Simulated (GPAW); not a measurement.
# Geometry or basis: what sets the conductance of C2 in line between two In chains

Aim: the conductance of C2 in line between two In chains after relaxation, and whether geometry, basis or functional moves it most.

Program: GPAW 26.7.0. Level of theory: GPAW LCAO, PAW setups; relaxation of the junction within the symmetry of its start, lead ends held, in the first sound run; inputs show where later runs differ. Results are calculated unless marked as measured.

**1. The structure**

The cell holds 14 atoms: 12 In and 2 C. Its edges and angles: a = 9.000 Å, b = 9.000 Å, c = 37.781 Å, α = 90.0°, β = 90.0°, γ = 90.0°. Regions: left lead, 6 atoms (6 In); channel, 2 atoms (2 C); right lead, 6 atoms (6 In). Vacuum lies along a and b. The structure is stacked along c, and the current runs across the ab planes.

**2. Relaxing the atoms**

Transmission follows bond lengths closely, so the atoms between the held lead ends are relaxed first, within whatever symmetry the start has.

Contents of run.py:

```python
import json
from ase import Atoms
from ase.constraints import FixAtoms
from ase.optimize import BFGS
from gpaw import GPAW, FermiDirac

device = Atoms(
    ['In', 'In', 'In', 'In', 'In', 'In', 'C', 'C', 'In', 'In', 'In', 'In', 'In', 'In'],
    positions=[
        [4.50000, 4.50000, 1.47500],
        [4.50000, 4.50000, 4.42500],
        [4.50000, 4.50000, 7.37500],
        [4.50000, 4.50000, 10.32500],
        [4.50000, 4.50000, 13.27500],
        [4.50000, 4.50000, 16.22500],
        [4.50000, 4.50000, 18.27070],
        [4.50000, 4.50000, 19.51070],
        [4.50000, 4.50000, 21.55640],
        [4.50000, 4.50000, 24.50640],
        [4.50000, 4.50000, 27.45640],
        [4.50000, 4.50000, 30.40640],
        [4.50000, 4.50000, 33.35640],
        [4.50000, 4.50000, 36.30640]],
    cell=[[9.0, 0.0, 0.0], [0.0, 9.0, 0.0], [0.0, 0.0, 37.7814]],
    pbc=True)

device.set_constraint(FixAtoms([0, 1, 2, 3, 4, 9, 10, 11, 12, 13]))
device.calc = GPAW(mode='lcao', basis='dzp', xc='PBE', h=0.18,
                   kpts={'size': (1, 1, 2), 'gamma': True},
                   symmetry={'tolerance': 1e-3, 'extra_ids': [1, 1, 1, 1, 1, 0, 0, 0, 0, 1, 1, 1, 1, 1]},
                   occupations=FermiDirac(0.1), maxiter=250,
                   mixer=dict(beta=0.1, nmaxold=8, weight=100.0),
                   convergence=dict(density=0.0001), txt='relax.txt')
path = []
opt = BFGS(device, maxstep=0.15)
opt.attach(lambda: path.append((device.get_potential_energy(), device.positions.tolist(), device.get_forces().tolist())))
relaxed = bool(opt.run(fmax=0.05, steps=50))
json.dump(dict(relaxed=relaxed, path=path, positions=device.positions.tolist(), moments=device.get_magnetic_moments().tolist(),
               forces=device.get_forces(apply_constraint=False).tolist()), open('result.json', 'w'))
```

Run with:

```console
$ OMP_NUM_THREADS=1 OPENBLAS_NUM_THREADS=1 python run.py
```

Output:

```text
Step          Energy          fmax
BFGS:    0      -29.003221        1.303944
BFGS:    1      -29.046254        1.028265
BFGS:    2      -29.099280        0.840131
BFGS:    3      -29.104051        0.030100
```

It took 3.7 min on 1 thread of Arm Neoverse V1, shared host; peak memory 1.7 GiB.

Step by step:

| step | energy less that of the first step (eV) | largest force (eV/Å) |
| --- | --- | --- |
| 1 | 0.0000 | 1.3039 |
| 2 | -0.0427 | 1.0283 |
| 3 | -0.0935 | 0.8401 |
| 4 | -0.0986 | 0.0301 |

The atoms that moved most (Å):

| atom | dx | dy | dz | length |
| --- | --- | --- | --- | --- |
| In6 | 0.000 | 0.000 | -0.079 | 0.079 |
| In9 | 0.000 | 0.000 | 0.079 | 0.079 |
| C7 | 0.000 | 0.000 | -0.009 | 0.009 |
| C8 | 0.000 | 0.000 | 0.009 | 0.009 |

The relaxation lowered the energy of the cell by 0.0986 eV (energies extrapolated to zero smearing; the optimiser's log prints free energies). The largest force left on a free atom is 0.030 eV/Å.

**3. Double-zeta polarised basis**

The script solves lead and junction separately, takes H and S in the orbital basis, and joins semi-infinite leads through their self-energies; the dzp basis is the working standard.

This step: GPAW LCAO, PAW setups; Landauer transmission from Green's functions with principal layers (ASE), zero bias (GPAW 26.7.0).

Contents of run.py:

```python
import json
import numpy as np
from ase import Atoms
from ase.transport.calculators import TransportCalculator
from gpaw import GPAW, FermiDirac
from gpaw.lcao.tools import get_lcao_hamiltonian
from scipy.linalg import eigh

# The junction with lead layers at both ends, along the third cell vector
device = Atoms(
    ['In', 'In', 'In', 'In', 'In', 'In', 'C', 'C', 'In', 'In', 'In', 'In', 'In', 'In'],
    positions=[
        [4.50000, 4.50000, 1.47500],
        [4.50000, 4.50000, 4.42500],
        [4.50000, 4.50000, 7.37500],
        [4.50000, 4.50000, 10.32500],
        [4.50000, 4.50000, 13.27500],
        [4.50000, 4.50000, 16.14575],
        [4.50000, 4.50000, 18.26187],
        [4.50000, 4.50000, 19.51953],
        [4.50000, 4.50000, 21.63565],
        [4.50000, 4.50000, 24.50640],
        [4.50000, 4.50000, 27.45640],
        [4.50000, 4.50000, 30.40640],
        [4.50000, 4.50000, 33.35640],
        [4.50000, 4.50000, 36.30640]],
    cell=[[9.0, 0.0, 0.0], [0.0, 9.0, 0.0], [0.0, 0.0, 37.7814]],
    pbc=True)

# One principal layer of the lead: the first 3 atoms of the device
lead = Atoms(
    ['In', 'In', 'In'],
    positions=[
        [4.50000, 4.50000, 1.47500],
        [4.50000, 4.50000, 4.42500],
        [4.50000, 4.50000, 7.37500]],
    cell=[[9.0, 0.0, 0.0], [0.0, 9.0, 0.0], [0.0, 0.0, 8.85]],
    pbc=True)

settings = dict(mode='lcao', basis='dzp', xc='PBE', h=0.2,
                occupations=FermiDirac(0.1), maxiter=250,
                mixer=dict(beta=0.1, nmaxold=8, weight=100.0),
                convergence=dict(density=0.0001))
energies = np.arange(-2, 2 + 1e-9, 0.025)
eta = 0.0001
n1, n2 = 1, 1
# k and -k transmit alike, so half of the mesh across the current serves
mesh = [(i, j) for i in range(n1) for j in range(n2) if (i, j) <= (-i % n1, -j % n2)]
weights = np.array([1 if (i, j) == (-i % n1, -j % n2) else 2 for i, j in mesh]) / (n1 * n2)

# [... helper functions left out ...]
fermi_lead = ground_state(lead, (1, 1, 13), 'lead.txt')
fermi_device = ground_state(device, (1, 1, 2), 'device.txt')
# [... loop over the mesh left out, but for ...]
        # Shift the lead onto the potential of the device's first layer
        shift = ((H[:, 0, 0] - H0[:, 0, 0]) / S0[0, 0]).real.mean()
# [...]
kT = 8.617333e-5 * 300
bias = [0.1, 0.2, 0.5, 1.0, 1.5, 2.0]
# [... integrals and printing left out ...]
```

Output:

```text
basis functions: device 302, principal layer 69
Fermi level: lead -2.2014 eV, device -2.2426 eV; lead shifted by 0.0198 eV
largest coupling past the next layer 1.88e-06 eV, largest misfit of the first layer 0.058 eV
  E-E_F (eV)   T (one spin)  [channel counts left out]
    -2.000    4.6252e-02
    -1.975    2.7951e-02
    -1.950    1.2400e-03
    -1.925    2.1275e-07
    -1.900    1.8408e-07
    -1.875    2.6123e-07
    -1.850    5.9073e-07
    -1.825    3.7069e-06
    -1.800    1.3607e-05
    -1.775    1.0500e-06
    -1.750    4.3300e-07
    -1.725    2.9379e-07
    -1.700    2.7361e-07
    -1.675    3.4699e-07
    -1.650    6.9784e-07
    -1.625    5.6433e-06
[...]
1.825    1.5385e+00
     1.850    1.5414e+00
     1.875    1.5080e+00
     1.900    1.5552e+00
     1.925    1.5574e+00
     1.950    1.5604e+00
     1.975    1.5633e+00
     2.000    1.5660e+00
conductance at 300 K: 1.3978 G0 a cell; thermopower -12.54 uV/K
current from the zero-bias T(E) at 0.1 V: 10.74 uA
current from the zero-bias T(E) at 0.2 V: 21.037 uA
current from the zero-bias T(E) at 0.5 V: 43.898 uA
current from the zero-bias T(E) at 1.0 V: 69.778 uA
current from the zero-bias T(E) at 1.5 V: 94.553 uA
current from the zero-bias T(E) at 2.0 V: 119.74 uA
```

Wall time 76 s (1 thread); peak memory 1.2 GiB.

This step gave:

```
conductance                                    : 1.398 G₀
largest coupling past the next principal layer : 1.88e-6 eV
largest misfit of the first principal layer    : 0.05771 eV
shift that aligns the lead                     : 0.01976 eV
basis functions of the junction                : 302
basis functions of a principal layer           : 69
transmission at the Fermi level (one spin)     : 1.439
```

One spin. Table of transmission, zone mean by energy, zero at the Fermi level:

| energy (eV) | transmission, zone mean |
| --- | --- |
| -2.000 | 0.0463 |
| -1.900 | 1.8e-7 |
| -1.800 | 1.4e-5 |
| -1.700 | 2.7e-7 |
| -1.600 | 2.7e-6 |
| -1.500 | 2.6e-8 |
| -1.400 | 8.4e-9 |
| -1.300 | 1.2e-8 |
| -1.200 | 0.0130 |
| -1.100 | 0.0302 |
| -1.000 | 0.0413 |
| -0.900 | 0.0489 |
| -0.800 | 0.0546 |
| -0.700 | 0.0590 |
| -0.600 | 0.0624 |
| -0.500 | 0.0652 |
| -0.400 | 0.0674 |
| -0.300 | 0.0692 |
| -0.200 | 0.0706 |
| -0.150 | 1.78 |
| -0.100 | 1.05 |
| 0.000 | 1.44 |
| 0.075 | 1.52 |
| 0.100 | 1.51 |
| 0.200 | 1.39 |
| 0.300 | 1.29 |
| 0.400 | 1.24 |
| 0.500 | 1.23 |
| 0.600 | 1.22 |
| 0.700 | 1.21 |
| 0.800 | 1.23 |
| 0.900 | 1.25 |
| 1.000 | 1.30 |
| 1.100 | 1.34 |
| 1.200 | 1.39 |
| 1.300 | 1.43 |
| 1.400 | 1.46 |
| 1.500 | 1.48 |
| 1.600 | 1.50 |
| 1.700 | 1.52 |
| 1.800 | 1.53 |
| 1.900 | 1.56 |
| 2.000 | 1.57 |

Not self-consistent under bias; the bias window is split evenly. Current through one cell, from the zero-bias transmission against bias:

| bias (V) | current through one cell, from the zero-bias transmission (μA) |
| --- | --- |
| 0.100 | 10.7 |
| 0.200 | 21.0 |
| 0.500 | 43.9 |
| 1.000 | 69.8 |
| 1.500 | 94.6 |
| 2.000 | 120 |

Transmission of the three most open eigenchannels against energy, zero at the Fermi level:

| energy (eV) | channel 1 | channel 2 | channel 3 |
| --- | --- | --- | --- |
| -2.000 | 0.0463 | 0 | 0 |
| -1.900 | 1.8e-7 | 0 | 0 |
| -1.800 | 1.4e-5 | 0 | 0 |
| -1.700 | 2.7e-7 | 0 | 0 |
| -1.600 | 2.7e-6 | 0 | 0 |
| -1.500 | 2.6e-8 | 0 | 0 |
| -1.400 | 8.4e-9 | 0 | 0 |
| -1.300 | 1.2e-8 | 0 | 0 |
| -1.200 | 0.0130 | 0 | 0 |
| -1.100 | 0.0302 | 0 | 0 |
| -1.000 | 0.0413 | 0 | 0 |
| -0.900 | 0.0489 | 0 | 0 |
| -0.800 | 0.0546 | 0 | 0 |
| -0.700 | 0.0590 | 0 | 0 |
| -0.600 | 0.0624 | 0 | 0 |
| -0.500 | 0.0652 | 0 | 0 |
| -0.400 | 0.0674 | 0 | 0 |
| -0.300 | 0.0692 | 0 | 0 |
| -0.200 | 0.0706 | 1.1e-9 | 1.1e-9 |
| -0.100 | 0.489 | 0.489 | 0.0717 |
| 0.000 | 0.683 | 0.683 | 0.0724 |
| 0.100 | 0.719 | 0.719 | 0.0729 |
| 0.200 | 0.659 | 0.659 | 0.0732 |
| 0.300 | 0.609 | 0.609 | 0.0734 |
| 0.400 | 0.585 | 0.585 | 0.0734 |
| 0.500 | 0.576 | 0.576 | 0.0733 |
| 0.600 | 0.571 | 0.571 | 0.0732 |
| 0.700 | 0.570 | 0.570 | 0.0731 |
| 0.800 | 0.576 | 0.576 | 0.0730 |
| 0.900 | 0.590 | 0.590 | 0.0730 |
| 1.000 | 0.611 | 0.611 | 0.0731 |
| 1.100 | 0.636 | 0.636 | 0.0732 |
| 1.200 | 0.659 | 0.659 | 0.0735 |
| 1.300 | 0.679 | 0.679 | 0.0738 |
| 1.400 | 0.693 | 0.693 | 0.0742 |
| 1.500 | 0.704 | 0.704 | 0.0747 |
| 1.600 | 0.713 | 0.713 | 0.0753 |
| 1.700 | 0.721 | 0.721 | 0.0760 |
| 1.800 | 0.729 | 0.729 | 0.0767 |
| 1.900 | 0.739 | 0.739 | 0.0774 |
| 2.000 | 0.744 | 0.744 | 0.0782 |

Couplings past the next layer reach 1.9e-6 eV, small enough to drop; the matrix elements of the cell's first layer differ from the bulk lead's by up to 0.058 eV. That layer keeps its own values in the calculation, and only beyond it is the lead taken as perfect. The Fermi levels of lead and junction count from different zeros of potential, one for each periodic cell; with both set to zero, the small remaining shift is what aligns them. By hand: G = 1.398 × 77.48 μS = 108 μS, a resistance of 9.23 kΩ; at 0.1 V a linear junction would pass 10.8 μA, and the integral over the bias window gives 10.7 μA.

**4. Single-zeta polarised basis**

One radial function a shell plus polarisation makes the matrices smaller; the question is what that costs.

Changes to run.py since step 3:

```diff
@@ -39,3 +39,3 @@
 
-settings = dict(mode='lcao', basis='dzp', xc='PBE', h=0.2,
+settings = dict(mode='lcao', basis='szp(dzp)', xc='PBE', h=0.2,
                 occupations=FermiDirac(0.1), maxiter=250,
```

Output:

```text
basis functions: device 186, principal layer 42
Fermi level: lead -2.3506 eV, device -2.4131 eV; lead shifted by 0.0157 eV
largest coupling past the next layer 1.86e-06 eV, largest misfit of the first layer 0.056 eV
  E-E_F (eV)   T (one spin)  channels
    -2.000    1.2533e-07    0.0000
    -1.975    2.1060e-07    0.0000
    -1.950    5.7309e-07    0.0000
    -1.925    7.4396e-06    0.0000
    -1.900    2.9290e-06    0.0000
    -1.875    4.7862e-07    0.0000
    -1.850    2.1769e-07    0.0000
    -1.825    1.4597e-07    0.0000
    -1.800    1.2569e-07    0.0000
    -1.775    1.3513e-07    0.0000
    -1.750    1.8942e-07    0.0000
    -1.725    4.1725e-07    0.0000
    -1.700    4.3228e-06    0.0000
    -1.675    1.2870e-06    0.0000
    -1.650    1.5943e-07    0.0000
    -1.625    5.3026e-08    0.0000
[...]
1.825    1.5559e+00    3.0000
     1.850    1.5585e+00    3.0000
     1.875    1.5762e+00    3.0000
     1.900    1.5712e+00    3.0000
     1.925    1.5739e+00    3.0000
     1.950    1.5769e+00    3.0000
     1.975    1.5797e+00    3.0000
     2.000    1.5822e+00    3.0000
conductance at 300 K: 1.2327 G0 a cell; thermopower -14.58 uV/K
current from the zero-bias T(E) at 0.1 V: 9.4806 uA
current from the zero-bias T(E) at 0.2 V: 18.617 uA
current from the zero-bias T(E) at 0.5 V: 39.303 uA
current from the zero-bias T(E) at 1.0 V: 63.174 uA
current from the zero-bias T(E) at 1.5 V: 86.328 uA
current from the zero-bias T(E) at 2.0 V: 110.46 uA
```

Wall time 55 s (1 thread); peak memory 1.2 GiB.

Numbers from this step:

```yaml
conductance: 1.233 G₀
largest_coupling_past_the_next_principal_layer: 1.86e-6 eV
largest_misfit_of_the_first_principal_layer: 0.05605 eV
shift_that_aligns_the_lead: 0.01574 eV
basis_functions_of_the_junction: 186
basis_functions_of_a_principal_layer: 42
transmission_at_the_fermi_level_one_spin: 1.266
open_channels_of_the_lead_at_the_fermi_level_one_spin: 3
```

One spin. The transmission, zone mean by energy, zero at the Fermi level:

| energy (eV) | transmission, zone mean |
| --- | --- |
| -2.000 | 1.3e-7 |
| -1.900 | 2.9e-6 |
| -1.800 | 1.3e-7 |
| -1.700 | 4.3e-6 |
| -1.600 | 2.5e-8 |
| -1.500 | 4.7e-9 |
| -1.400 | 2.6e-9 |
| -1.300 | 3.7e-9 |
| -1.200 | 0.00331 |
| -1.100 | 0.0188 |
| -1.000 | 0.0294 |
| -0.900 | 0.0372 |
| -0.800 | 0.0430 |
| -0.700 | 0.0477 |
| -0.600 | 0.0514 |
| -0.500 | 0.0544 |
| -0.400 | 0.0569 |
| -0.300 | 0.0589 |
| -0.200 | 0.0606 |
| -0.150 | 1.59 |
| -0.100 | 0.906 |
| 0.000 | 1.27 |
| 0.075 | 1.38 |
| 0.100 | 1.37 |
| 0.200 | 1.28 |
| 0.300 | 1.20 |
| 0.400 | 1.15 |
| 0.500 | 1.14 |
| 0.600 | 1.14 |
| 0.700 | 1.15 |
| 0.800 | 1.18 |
| 0.900 | 1.21 |
| 1.000 | 1.26 |
| 1.100 | 1.31 |
| 1.200 | 1.37 |
| 1.300 | 1.41 |
| 1.400 | 1.45 |
| 1.500 | 1.48 |
| 1.600 | 1.51 |
| 1.700 | 1.53 |
| 1.800 | 1.55 |
| 1.900 | 1.57 |
| 2.000 | 1.58 |

Crossings of the lead's bands, unfolded to its shortest repeat. The open channels, zone mean by energy, zero at the Fermi level:

| energy (eV) | open channels, zone mean |
| --- | --- |
| -1.300 | 0 |
| -1.200 | 1 |
| -1.100 | 1 |
| -1.000 | 1 |
| -0.900 | 1 |
| -0.800 | 1 |
| -0.700 | 1 |
| -0.600 | 1 |
| -0.500 | 1 |
| -0.400 | 1 |
| -0.300 | 1 |
| -0.200 | 1 |
| -0.100 | 3 |
| 0.000 | 3 |
| 0.100 | 3 |
| 0.200 | 3 |
| 0.300 | 3 |
| 0.400 | 3 |
| 0.500 | 3 |
| 0.600 | 3 |
| 0.700 | 3 |
| 0.800 | 3 |
| 0.900 | 3 |
| 1.000 | 3 |
| 1.100 | 3 |
| 1.200 | 3 |
| 1.300 | 3 |
| 1.400 | 3 |
| 1.500 | 3 |
| 1.600 | 3 |
| 1.700 | 3 |
| 1.800 | 3 |
| 1.900 | 3 |
| 2.000 | 3 |

Not self-consistent under bias; the bias window is split evenly. Current through one cell, from the zero-bias transmission against bias:

| bias (V) | current through one cell, from the zero-bias transmission (μA) |
| --- | --- |
| 0.100 | 9.48 |
| 0.200 | 18.6 |
| 0.500 | 39.3 |
| 1.000 | 63.2 |
| 1.500 | 86.3 |
| 2.000 | 110 |

Table of transmission of the three most open eigenchannels by energy, zero at the Fermi level:

| energy (eV) | channel 1 | channel 2 | channel 3 |
| --- | --- | --- | --- |
| -1.300 | 3.7e-9 | 0 | 0 |
| -1.200 | 0.00331 | 0 | 0 |
| -1.100 | 0.0188 | 0 | 0 |
| -1.000 | 0.0294 | 0 | 0 |
| -0.900 | 0.0372 | 0 | 0 |
| -0.800 | 0.0430 | 0 | 0 |
| -0.700 | 0.0477 | 0 | 0 |
| -0.600 | 0.0514 | 0 | 0 |
| -0.500 | 0.0544 | 0 | 0 |
| -0.400 | 0.0569 | 0 | 0 |
| -0.300 | 0.0589 | 0 | 0 |
| -0.200 | 0.0606 | 6.3e-10 | 6.3e-10 |
| -0.100 | 0.422 | 0.422 | 0.0619 |
| 0.000 | 0.601 | 0.601 | 0.0630 |
| 0.100 | 0.655 | 0.655 | 0.0640 |
| 0.200 | 0.609 | 0.609 | 0.0647 |
| 0.300 | 0.565 | 0.565 | 0.0654 |
| 0.400 | 0.543 | 0.543 | 0.0659 |
| 0.500 | 0.536 | 0.536 | 0.0664 |
| 0.600 | 0.536 | 0.536 | 0.0670 |
| 0.700 | 0.542 | 0.542 | 0.0675 |
| 0.800 | 0.554 | 0.554 | 0.0680 |
| 0.900 | 0.573 | 0.573 | 0.0686 |
| 1.000 | 0.596 | 0.596 | 0.0693 |
| 1.100 | 0.622 | 0.622 | 0.0700 |
| 1.200 | 0.648 | 0.648 | 0.0708 |
| 1.300 | 0.670 | 0.670 | 0.0716 |
| 1.400 | 0.689 | 0.689 | 0.0725 |
| 1.500 | 0.705 | 0.705 | 0.0735 |
| 1.600 | 0.718 | 0.718 | 0.0745 |
| 1.700 | 0.728 | 0.728 | 0.0755 |
| 1.800 | 0.738 | 0.738 | 0.0765 |
| 1.900 | 0.747 | 0.747 | 0.0776 |
| 2.000 | 0.752 | 0.752 | 0.0786 |

The conductance, 1.23 G₀, lies 12 % below that of the dzp run.

**5. Minimal basis**

One function for each valence shell of the setup, as for a first survey of a large system.

Changes to run.py since step 4:

```diff
@@ -39,3 +39,3 @@
 
-settings = dict(mode='lcao', basis='szp(dzp)', xc='PBE', h=0.2,
+settings = dict(mode='lcao', basis='sz(dzp)', xc='PBE', h=0.2,
                 occupations=FermiDirac(0.1), maxiter=250,
```

Output:

```text
basis functions: device 116, principal layer 27
Fermi level: lead -2.2681 eV, device -2.3214 eV; lead shifted by 0.0235 eV
largest coupling past the next layer 1.93e-06 eV, largest misfit of the first layer 0.029 eV
  E-E_F (eV)   T (one spin)  channels
    -2.000    8.5578e-02    1.0000
    -1.975    8.2866e-02    1.0000
    -1.950    7.9082e-02    1.0000
[...]
1.975    1.4500e+00    3.0000
     2.000    1.4483e+00    3.0000
conductance at 300 K: 1.2437 G0 a cell; thermopower -14.02 uV/K
current from the zero-bias T(E) at 0.1 V: 9.5371 uA
current from the zero-bias T(E) at 0.2 V: 18.546 uA
current from the zero-bias T(E) at 0.5 V: 38.016 uA
current from the zero-bias T(E) at 1.0 V: 60.473 uA
current from the zero-bias T(E) at 1.5 V: 82.107 uA
current from the zero-bias T(E) at 2.0 V: 104.46 uA
```

Run time: 36 s. Hardware: 1 thread; peak memory 1.1 GiB.

Numbers from this step:

| Property | Result |
| --- | --- |
| conductance | 1.244 G₀ |
| largest coupling past the next principal layer | 1.93e-6 eV |
| largest misfit of the first principal layer | 0.02931 eV |
| shift that aligns the lead | 0.02346 eV |
| basis functions of the junction | 116 |
| basis functions of a principal layer | 27 |
| transmission at the Fermi level (one spin) | 1.285 |

The conductance, 1.24 G₀, lies 11 % below that of the dzp run.

[end of part 1 of 2]

[Logs are printed without paths, hosts, clocks, repeated set-up lines and the standing remarks that a program may print on its own settings, such as how far it seeks lower states.]

[Hosts, paths, dates, database ids (printed as entryN), source tags and the programs' standing remarks are cut or masked in the printed files.]
